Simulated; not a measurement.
# ReW in the B2 ordering: electron–phonon coupling and resistivity

The plan: relax ReW in the B2 ordering, check its phonons, and, if the lattice is stable, compute its Eliashberg function and ρ(T).

Calculated with an electronic-structure code; DFT PBE, scalar-relativistic, plane waves, PAW, in the first sound run; inputs show where later runs differ.

The structure was built from a prototype and need not be the compound's stable phase.

### 1. Starting point

The structure is cubic, space group Pm-3m (No. 221). Conventional cell: a = 3.124 Å, b = 3.124 Å, c = 3.124 Å, α = 90.00°, β = 90.00°, γ = 90.00°. Re has 8 W at 2.71 Å nearest. W has 8 Re at 2.71 Å nearest. Farther neighbours are not listed.

### 2. Relaxing cell and atoms

The structure is brought to rest under this functional.

input.yaml reads:

```yaml
crystal:
  lattice:
    - [3.12372, 0.0, 0.0]
    - [0.0, 3.12372, 0.0]
    - [0.0, 0.0, 3.12372]
  atoms:
    - { symbol: Re, position: [0.0, 0.0, 0.0] }
    - { symbol: W, position: [0.5, 0.5, 0.5] }
kpoints:
  mp_grid: { grid: [10, 10, 10] }
hamiltonian:
  xc: pbe
scf:
  occupations: { method: gaussian, width: 0.1 }
output:
  forces: true
  stress: true
  eigenvalues: true
  write_density: true
  write_potential: true
  elf: true
  volumetric_format: npy
relax:
  adjacent_minimum: "off"
  f_tol: 0.005
  max_steps: 80
  cell: { stress_tol: 0.05 }
```

Run with:

```console
$ dft run input.yaml --threads 4 --pin off --max-ram 8192MiB --backend cpu --events-out ev --progress --plain --runs-dir out
```

Numbers of over 12 decimals in the logs are rounded to 6 here.

The log of the run:

```text
Engine: dft, aarch64-unknown-linux-gnu
Pseudopotentials: kind: paw
Pseudopotential: Re, paw, valence charge 15, recommended cutoff 420 eV (normal), Re.paw
Pseudopotential: W, paw, valence charge 14, recommended cutoff 420 eV (normal), W.paw
Functional definition: PBE
  parameter kappa = 0.804
  parameter beta = 0.066725
  exchange = pbe_x(kappa = kappa, mu = beta*pi^2/3)
  correlation = pbe_c(beta = beta)
Crystal: 2 atoms, lattice volume = 30.480 Å³
Basis set: ecut = 420 eV, 619 PW (Γ), exchange–correlation on 48×48×48 points (8 copies of the dense FFT grid, shifted against one another)
Bands: 19, of which v1, the nominal top of the filled ones, is band 15 counted from 1 (14 counted from 0)
Symmetry: 48 space group operations
Space group: Pm-3m (ITA 221), of the structure as read, at distance tolerance 3.1e-5 Å
k-points: 56 of 1000
Non-local potential: Re, projectors of the file, l = 0: 3, l = 1: 2, l = 2: 2, l = 3: 1
Non-local potential: W, projectors of the file, l = 0: 3, l = 1: 2, l = 2: 2, l = 3: 1
PAW form: soft (Blöchl's): semilocal exchange-correlation on the pseudo side does not see the compensation charge
PAW one-centre angular grid: Re, 590 points (default); XC on 64 Gauss nodes
PAW one-centre angular grid: W, 590 points (default); XC on 64 Gauss nodes
Initial density: superposition of atomic densities (neutral atoms: chi_scale 0, normalization atom), corrected by the library's trained network
Initial wavefunctions: pseudopotential atomic-orbital guess
Functional: x = pbe(κ = 0.804, μ = 0.219515), c = pbe(β = 0.066725)
SCF iter   1: F=—  HF=-21252.691918 eV  |F-HF|=—  |Δ(HF+E_count)|=         —  Δρ=4.59e-3  dr2=8.06e-3  ethr=1.77e-3  ⟨swp⟩=5.0  Hψ=4581  notcnv=0
preconditioner: auto → none  [metal: Δε(μ)=0.058 eV  Ē_g=6.150 eV  σ=0.100 eV  W_gap=0.32  n_scr=6 (ndim 8)  ℏωp=24.3 eV  f_vac=0.000  D(μ)=2.09/eV (n_scr^D=26)  sad-step TF]
SCF iter   2: F=—  HF=-21252.692391 eV  |F-HF|=—  |Δ(HF+E_count)|=   4.73e-4  Δρ=3.24e-3  dr2=5.03e-3  ethr=2.78e-5  ⟨swp⟩=1.5  Hψ=1620  notcnv=0
SCF iter   3: F=—  HF=-21252.691849 eV  |F-HF|=—  |Δ(HF+E_count)|=   5.41e-4  Δρ=6.07e-4  dr2=5.79e-5  ethr=1.73e-5  ⟨swp⟩=1.7  Hψ=1119  notcnv=0
SCF iter   4: F=—  HF=-21252.691848 eV  |F-HF|=—  |Δ(HF+E_count)|=   1.23e-6  Δρ=1.03e-4  dr2=1.86e-6  ethr=2.00e-7  ⟨swp⟩=2.4  Hψ=1672  notcnv=0
iter 5 did not close the SCF: its close was put off for the readings that it lacked (scf_convergence_deferred on its scf_iter line)
SCF iter   5: F=-21252.691847 eV  HF=-21252.691847 eV  |F-HF|=2.47e-10  |Δ(HF+E_count)|=   6.69e-7  Δρ=1.92e-5  dr2=4.38e-8  ethr=6.42e-9  ⟨swp⟩=2.0  Hψ=1852  notcnv=0
SCF iter   6: F=-21252.691847 eV  HF=-21252.691847 eV  |F-HF|=1.11e-9  |Δ(HF+E_count)|=   7.20e-9  Δρ=6.22e-6  dr2=3.25e-9  ethr=1.51e-10  ⟨swp⟩=7.1  Hψ=6372  notcnv=0
SCF 1 converged in 6 iterations: F = -21252.691847 eV  dr2 = 3.25e-9
  greatest PAW one-centre occupation: 1.000 electrons in one spin orbital (limit 2), on the Re atom at site 0 (counted from 0), in its partial waves of l = 0
relax step   1: F+E_penalty+E_count = -21252.69184742 eV  Δ(F+E_penalty+E_count) = +0.000e0 eV  max|allowed force component| = 1.118e-28 eV/Å  Δτ_max = 0.0000 Å  P = +7.659 GPa  Ω = 30.480 Å³  (6 SCF iters, dr2 threshold 1.00e-7 eV, accepted)
Crystal: 2 atoms, lattice volume = 32.987 Å³
Initial density: handed on by an earlier stage of this run
Initial wavefunctions: those handed on with the density
iter 1 solved again at ethr=3.65e-6 eV; its pass at ethr=3.10e-3 eV (dr2=1.06e-3 eV) is discarded
SCF iter   1: F=—  HF=-21252.605404 eV  |F-HF|=—  |Δ(HF+E_count)|=         —  Δρ=3.08e-3  dr2=1.06e-3  ethr=3.65e-6  ⟨swp⟩=2.1  Hψ=6549  notcnv=0
preconditioner: auto → none  [metal: Δε(μ)=0.023 eV  Ē_g=5.592 eV  σ=0.100 eV  W_gap=0.13  n_scr=6 (ndim 8)  ℏωp=23.3 eV  f_vac=0.000  D(μ)=2.37/eV (n_scr^D=26)]
SCF iter   2: F=—  HF=-21252.605964 eV  |F-HF|=—  |Δ(HF+E_count)|=   5.61e-4  Δρ=1.61e-3  dr2=3.21e-4  ethr=3.65e-6  ⟨swp⟩=1.0  Hψ=1064  notcnv=0
SCF iter   3: F=—  HF=-21252.606179 eV  |F-HF|=—  |Δ(HF+E_count)|=   2.15e-4  Δρ=1.48e-4  dr2=7.71e-6  ethr=1.11e-6  ⟨swp⟩=1.8  Hψ=1150  notcnv=0
SCF iter   4: F=—  HF=-21252.606173 eV  |F-HF|=—  |Δ(HF+E_count)|=   5.97e-6  Δρ=1.98e-5  dr2=4.47e-8  ethr=2.66e-8  ⟨swp⟩=2.0  Hψ=1771  notcnv=0
iter 5 did not close the SCF: its close was put off for the readings that it lacked (scf_convergence_deferred on its scf_iter line)
SCF iter   5: F=-21252.606173 eV  HF=-21252.606173 eV  |F-HF|=3.84e-9  |Δ(HF+E_count)|=   7.16e-9  Δρ=5.82e-6  dr2=8.14e-9  ethr=1.54e-10  ⟨swp⟩=2.4  Hψ=1684  notcnv=0
SCF iter   6: F=-21252.606173 eV  HF=-21252.606173 eV  |F-HF|=4.58e-10  |Δ(HF+E_count)|=  8.00e-10  Δρ=1.09e-6  dr2=5.09e-10  ethr=2.81e-11  ⟨swp⟩=5.5  Hψ=5331  notcnv=0
SCF 2 converged in 6 iterations: F = -21252.606173 eV  dr2 = 5.09e-10
relax step   2: F+E_penalty+E_count = -21252.60617303 eV  Δ(F+E_penalty+E_count) = +8.567e-2 eV  max|allowed force component| = 9.203e-30 eV/Å  Δτ_max = 0.0000 Å  P = -16.596 GPa  Ω = 32.987 Å³  energy of the carried Pulay correction = -1.893e-3 eV  (6 SCF iters, dr2 threshold 2.00e-7 eV, rejected (line search))
Crystal: 2 atoms, lattice volume = 31.230 Å³
iter 1 solved again at ethr=1.59e-6 eV; its pass at ethr=3.10e-3 eV (dr2=4.61e-4 eV) is discarded
SCF iter   1: F=—  HF=-21252.706712 eV  |F-HF|=—  |Δ(HF+E_count)|=         —  Δρ=2.13e-3  dr2=4.63e-4  ethr=1.59e-6  ⟨swp⟩=2.2  Hψ=6486  notcnv=0
preconditioner: auto → none  [metal: Δε(μ)=0.043 eV  Ē_g=5.973 eV  σ=0.100 eV  W_gap=0.24  n_scr=6 (ndim 8)  ℏωp=24.0 eV  f_vac=0.000  D(μ)=2.17/eV (n_scr^D=26)]
SCF iter   2: F=—  HF=-21252.706946 eV  |F-HF|=—  |Δ(HF+E_count)|=   2.35e-4  Δρ=1.11e-3  dr2=1.36e-4  ethr=1.59e-6  ⟨swp⟩=1.0  Hψ=1064  notcnv=0
SCF iter   3: F=—  HF=-21252.707036 eV  |F-HF|=—  |Δ(HF+E_count)|=   9.01e-5  Δρ=1.00e-4  dr2=3.15e-6  ethr=4.70e-7  ⟨swp⟩=2.0  Hψ=1156  notcnv=0
SCF iter   4: F=—  HF=-21252.707023 eV  |F-HF|=—  |Δ(HF+E_count)|=   1.36e-5  Δρ=1.41e-5  dr2=1.83e-8  ethr=1.09e-8  ⟨swp⟩=2.0  Hψ=1758  notcnv=0
SCF iter   5: F=—  HF=-21252.707023 eV  |F-HF|=—  |Δ(HF+E_count)|=   2.51e-9  Δρ=3.73e-6  dr2=1.82e-9  ethr=6.33e-11  ⟨swp⟩=2.1  Hψ=1499  notcnv=0
SCF iter   6: F=—  HF=-21252.707023 eV  |F-HF|=—  |Δ(HF+E_count)|=  4.07e-10  Δρ=4.90e-7  dr2=9.52e-11  ethr=6.28e-12  ⟨swp⟩=2.0  Hψ=1859  notcnv=0
SCF iter   7: F=-21252.707023 eV  HF=-21252.707023 eV  |F-HF|=1.82e-11  |Δ(HF+E_count)|=  3.64e-12  Δρ=4.87e-8  dr2=4.77e-13  ethr=1.00e-12  ⟨swp⟩=5.8  Hψ=4201  notcnv=0
SCF 3 converged in 7 iterations: F = -21252.707023 eV  dr2 = 4.77e-13
relax step   3: F+E_penalty+E_count = -21252.70702276 eV  Δ(F+E_penalty+E_count) = -1.518e-2 eV  max|allowed force component| = 7.363e-30 eV/Å  Δτ_max = 0.0000 Å  P = -0.738 GPa  Ω = 31.230 Å³  energy of the carried Pulay correction = -5.818e-4 eV  (7 SCF iters, accepted)
[...]
relax step   4: F+E_penalty+E_count = -21252.70723570 eV  Δ(F+E_penalty+E_count) = -2.129e-4 eV  max|allowed force component| = 2.892e-30 eV/Å  Δτ_max = 0.0000 Å  P = -0.028 GPa  Ω = 31.162 Å³  energy of the carried Pulay correction = -5.301e-4 eV  (7 SCF iters, dr2 threshold 2.00e-7 eV, accepted)
Initial wavefunctions: pseudopotential atomic-orbital guess (no wavefunctions were taken with the density)
iter 1 solved again at ethr=1.52e-8 eV; its pass at ethr=3.10e-3 eV (dr2=4.41e-6 eV) is discarded
SCF iter   1: F=—  HF=-21252.707791 eV  |F-HF|=—  |Δ(HF+E_count)|=         —  Δρ=1.83e-4  dr2=4.80e-7  ethr=1.52e-8  ⟨swp⟩=3.9  Hψ=7705  notcnv=0
SCF iter   2: F=—  HF=-21252.707791 eV  |F-HF|=—  |Δ(HF+E_count)|=   1.12e-7  Δρ=9.05e-5  dr2=1.04e-7  ethr=1.65e-9  ⟨swp⟩=1.4  Hψ=1300  notcnv=0
SCF iter   3: F=—  HF=-21252.707794 eV  |F-HF|=—  |Δ(HF+E_count)|=   2.88e-6  Δρ=5.45e-6  dr2=1.58e-9  ethr=3.59e-10  ⟨swp⟩=2.9  Hψ=1865  notcnv=0
SCF iter   4: F=—  HF=-21252.707794 eV  |F-HF|=—  |Δ(HF+E_count)|=   9.15e-9  Δρ=1.18e-6  dr2=6.77e-11  ethr=5.45e-12  ⟨swp⟩=2.2  Hψ=1733  notcnv=0
iter 5 did not close the SCF: its close was put off for the readings that it lacked (scf_convergence_deferred on its scf_iter line)
SCF iter   5: F=-21252.707794 eV  HF=-21252.707794 eV  |F-HF|=7.28e-12  |Δ(HF+E_count)|=  3.49e-10  Δρ=1.51e-7  dr2=1.07e-12  ethr=1.00e-12  ⟨swp⟩=1.0  Hψ=1064  notcnv=0
SCF iter   6: F=-21252.707794 eV  HF=-21252.707794 eV  |F-HF|=0.00e0  |Δ(HF+E_count)|=    0.00e0  Δρ=1.37e-8  dr2=1.98e-14  ethr=1.00e-12  ⟨swp⟩=4.0  Hψ=4107  notcnv=0
SCF 5 converged in 6 iterations: F = -21252.707794 eV  dr2 = 1.98e-14
relax step   5: F+E_penalty+E_count = -21252.70779420 eV  Δ(F+E_penalty+E_count) = -5.585e-4 eV  max|allowed force component| = 2.925e-30 eV/Å  Δτ_max = 0.0000 Å  P = -0.031 GPa  Ω = 31.162 Å³  stress off target by 3.12e-2 GPa  SCF on the basis re-selected at this cell (its energy is not comparable with the rows above)  (6 SCF iters)
basis re-selected at this cell: Δ(F+E_penalty+E_count) = -5.585e-4 eV, ΔP = -0.003 GPa vs the last step (what re-selecting the basis moved, of the pressure what is left beyond the Pulay correction that the steps carried, after the strain that the cell walked since its last selection, with what the two solves' SCF thresholds leave and, on support functions, any second-order correction that the steps lacked; it is no m [...]
SCF converged after 6 iterations
Free energy (F): -21252.707794 eV
Harris-Foulkes:  -21252.707794 eV  (|F-HF|=0.00e0)
Internal energy: -21252.697008 eV  (E = F + TS)
E sigma→0 (E₀):  -21252.702401 eV
Entropy (-TS):   -0.010787 eV (-5.393 meV/atom)
Fermi energy:    23.393981 eV
--- Per-component energies (eV) ---
  E_band       = -169.131730
  E_kinetic    = 989.651221
  E_local      = -1394.330205  (includes V_loc(G=0)·N_el)
  E_nonlocal   = 48.708498
  E_hartree    = 498.710640
  E_xc         = -670.568972
  E_vxc        = -542.406487  (∫ρ·V_xc dr)
  E_paw        = -17221.302991  (= ΣΔE_a)
  E_vpaw       = -268.175914  (= ΣTr[D̂ρ^β])
  E_aug_tail   = -0.000122  (compensation charges beyond the density's cutoff)
  E_ewald      = -3503.565077
  E_smearing   = -0.010787  (= −TS)
  E_closure    = 0.000000  (closes the sum)
  Σ components = -21252.707794   (vs F -21252.707794, Δ=0.00e0)
--- Forces (eV/Å), atoms counted from 1 ---
  atom   1  Re     0.00000000    -0.00000000     0.00000000
  atom   2  W      0.00000000     0.00000000    -0.00000000
  max |Σ_I F_I| component: 4.67e-30 eV/Å
--- Stress (GPa, compression-positive) ---
       -0.031188      -0.000000      -0.000000
       -0.000000      -0.031188      -0.000000
       -0.000000      -0.000000      -0.031188
  P = ⅓ Tr σ = -0.0312 GPa (-0.312 kbar)
--- Band table (eV; the first three rows and the last of 56) ---
  k-point 0: bands = [... 11 lower, 21.2386, 21.2386, 21.2386, 24.7025, 24.7025, 27.5223, 27.5223, 27.5223]
  k-point 1: bands = [... 11 lower, 21.2183, 21.2183, 21.3455, 24.3605, 24.8218, 26.6444, 26.6444, 27.2983]
  k-point 2: bands = [... 11 lower, 21.1929, 21.1929, 21.6610, 23.4709, 25.1406, 25.2019, 25.2019, 26.6897]
  k-point 55: bands = [... 11 lower, 19.8149, 19.8149, 19.8149, 24.9759, 24.9759, 26.3385, 26.3385, 28.8755]
--- Relaxed structure (4 steps of the walk, 3 accepted, 1 SCFs on fresh bases) ---
  F+E_penalty+E_count = -21252.70779420 eV   max|allowed force component| = 2.925e-30 eV/Å   (the final SCF, on the basis selected at the relaxed cell)
  cell:  # Å, volume = 31.1622 Å³
    - [3.146852, 0, 0]
    - [0, 3.146852, 0.0]
    - [0.0, 0.0, 3.146852]
  atoms:
    - { symbol: Re, position: [0, 0, 0] }
    - { symbol: W, position: [0.5, 0.5, 0.5] }
```

Wall time 3.6 s (4 threads of Arm Neoverse V1, shared host); peak memory 0.35 GiB.

Relaxation path:

```tsv
step	energy less that of the first step (eV)	largest force component (eV/Å)	pressure (GPa)	volume (Å³)
1	0.0000	0.0000	7.66	30.48
2	0.0857	0.0000	-16.60	32.99
3	-0.0152	0.0000	-0.74	31.23
4	-0.0154	0.0000	-0.03	31.16
5*	-0.0159	0.0000	-0.03	31.16
```

Relaxation steps marked * repeat the geometry before them on a plane-wave basis chosen anew for their cell, so energy and pressure can jump there. Relaxation step 2 was tried and not accepted.

The run keeps the 48 symmetry operations that it works with, so distortions that break them were not tested.

```tsv
conventional cell, symmetrised	before	after	change
a (Å)	3.124	3.147	+0.7 %
b (Å)	3.124	3.147	+0.7 %
c (Å)	3.124	3.147	+0.7 %
volume (Å³/atom)	15.24	15.58	+2.2 %
```

The relaxed structure:

```
Re W
1.0
     3.14685    0.00000    0.00000
     0.00000    3.14685    0.00000
     0.00000    0.00000    3.14685
Re W
1 1
Direct
  0.00000 0.00000 0.00000
  0.50000 0.50000 0.50000
```

Numbers from this step:

* pressure: -0.03119 GPa
* volume per atom: 15.58 Å³
* metallic on mesh: yes
* gap on the k-mesh: 0 eV

Valence density in the ac plane at fractional y = 0.000, with atoms of Re within 0.2 Å of it. It is the smooth field of the valence electrons, not physical close to the nuclei.

Ten even steps from '_' (0.3 e/Å³) to '@' (6.9 e/Å³):
```
@@@@%%++..______________..++%%@@
@@%%**--..______________..--**%%
++++--..__________________..--++
::....______________________....
________________________________
________________________________
________________________________
________________________________
________________________________
________________________________
________________________________
::....______________________....
++++--..__________________..--++
@@%%**--..______________..--**%%
@@@@%%++..______________..++%%@@
@@@@@@++::______________::++@@@@
```
Columns run along a (3.1 Å), rows up along c (3.1 Å). Atoms in or near the plane, at fractional coordinates: Re at (0.00, 0.00).

ELF in the ac plane at fractional y = 0.000, with atoms of Re within 0.2 Å of it. It is the smooth field of the valence electrons, not physical close to the nuclei.

Values, 16 rows by 16 columns:
```
0.43 0.57 0.72 0.66 0.39 0.17 0.19 0.32 0.41 0.32 0.19 0.17 0.39 0.66 0.72 0.57
0.68 0.72 0.74 0.62 0.35 0.20 0.25 0.37 0.44 0.37 0.25 0.20 0.35 0.62 0.74 0.72
0.66 0.66 0.62 0.47 0.29 0.25 0.33 0.43 0.46 0.43 0.33 0.25 0.29 0.47 0.62 0.66
0.39 0.39 0.35 0.29 0.28 0.33 0.41 0.45 0.47 0.45 0.41 0.33 0.28 0.29 0.35 0.39
0.16 0.17 0.20 0.25 0.33 0.40 0.44 0.45 0.45 0.45 0.44 0.40 0.33 0.25 0.20 0.17
0.17 0.19 0.25 0.33 0.41 0.44 0.44 0.42 0.41 0.42 0.44 0.44 0.41 0.33 0.25 0.19
0.31 0.32 0.37 0.43 0.45 0.45 0.42 0.39 0.37 0.39 0.42 0.45 0.45 0.43 0.37 0.32
0.39 0.41 0.44 0.46 0.47 0.45 0.41 0.37 0.35 0.37 0.41 0.45 0.47 0.46 0.44 0.41
0.31 0.32 0.37 0.43 0.45 0.45 0.42 0.39 0.37 0.39 0.42 0.45 0.45 0.43 0.37 0.32
0.17 0.19 0.25 0.33 0.41 0.44 0.44 0.42 0.41 0.42 0.44 0.44 0.41 0.33 0.25 0.19
0.16 0.17 0.20 0.25 0.33 0.40 0.44 0.45 0.45 0.45 0.44 0.40 0.33 0.25 0.20 0.17
0.39 0.39 0.35 0.29 0.28 0.33 0.41 0.45 0.47 0.45 0.41 0.33 0.28 0.29 0.35 0.39
0.66 0.66 0.62 0.47 0.29 0.25 0.33 0.43 0.46 0.43 0.33 0.25 0.29 0.47 0.62 0.66
0.68 0.72 0.74 0.62 0.35 0.20 0.25 0.37 0.44 0.37 0.25 0.20 0.35 0.62 0.74 0.72
0.43 0.57 0.72 0.66 0.39 0.17 0.19 0.32 0.41 0.32 0.19 0.17 0.39 0.66 0.72 0.57
0.23 0.43 0.68 0.66 0.39 0.16 0.17 0.31 0.39 0.31 0.17 0.16 0.39 0.66 0.68 0.43
```
Columns run along a (3.1 Å), rows up along c (3.1 Å). Atoms in or near the plane, at fractional coordinates: Re at (0.00, 0.00).

Electrostatic potential energy in the ac plane at fractional y = 0.000, with atoms of Re within 0.2 Å of it. With pseudopotentials it is smooth inside the atoms' cores, unlike the true potential.

Values in eV, 16 rows by 16 columns:
```
-54 -54 -45 -33 -12   9  18  22  24  22  18   9 -12 -33 -45 -54
-48 -45 -37 -24  -3  13  19  23  24  23  19  13  -3 -24 -37 -45
-36 -33 -24  -8   8  17  21  23  24  23  21  17   8  -8 -24 -33
-15 -12  -3   8  15  20  22  24  24  24  22  20  15   8  -3 -12
  7   9  13  17  20  22  23  24  24  24  23  22  20  17  13   9
 18  18  19  21  22  23  23  23  23  23  23  23  22  21  19  18
 22  22  23  23  24  24  23  23  23  23  23  24  24  23  23  22
 23  24  24  24  24  24  23  23  23  23  23  24  24  24  24  24
 22  22  23  23  24  24  23  23  23  23  23  24  24  23  23  22
 18  18  19  21  22  23  23  23  23  23  23  23  22  21  19  18
  7   9  13  17  20  22  23  24  24  24  23  22  20  17  13   9
-15 -12  -3   8  15  20  22  24  24  24  22  20  15   8  -3 -12
-36 -33 -24  -8   8  17  21  23  24  23  21  17   8  -8 -24 -33
-48 -45 -37 -24  -3  13  19  23  24  23  19  13  -3 -24 -37 -45
-54 -54 -45 -33 -12   9  18  22  24  22  18   9 -12 -33 -45 -54
-54 -54 -48 -36 -15   7  18  22  23  22  18   7 -15 -36 -48 -54
```
Columns run along a (3.1 Å; values clipped at the 3rd and 97th percentile), rows up along c (3.1 Å). Atoms in or near the plane, at fractional coordinates: Re at (0.00, 0.00).

The largest force is now zero by symmetry and the largest stress component 0.031 GPa, small enough for phonons.

[end of part 1 of 4]

[Logs are printed without paths, hosts, clocks, repeated set-up lines and the standing remarks that a program may print on its own settings, such as how far it seeks lower states.]

[Hosts, paths, dates, database ids (printed as entryN), source tags and the programs' standing remarks are cut or masked in the printed files.]
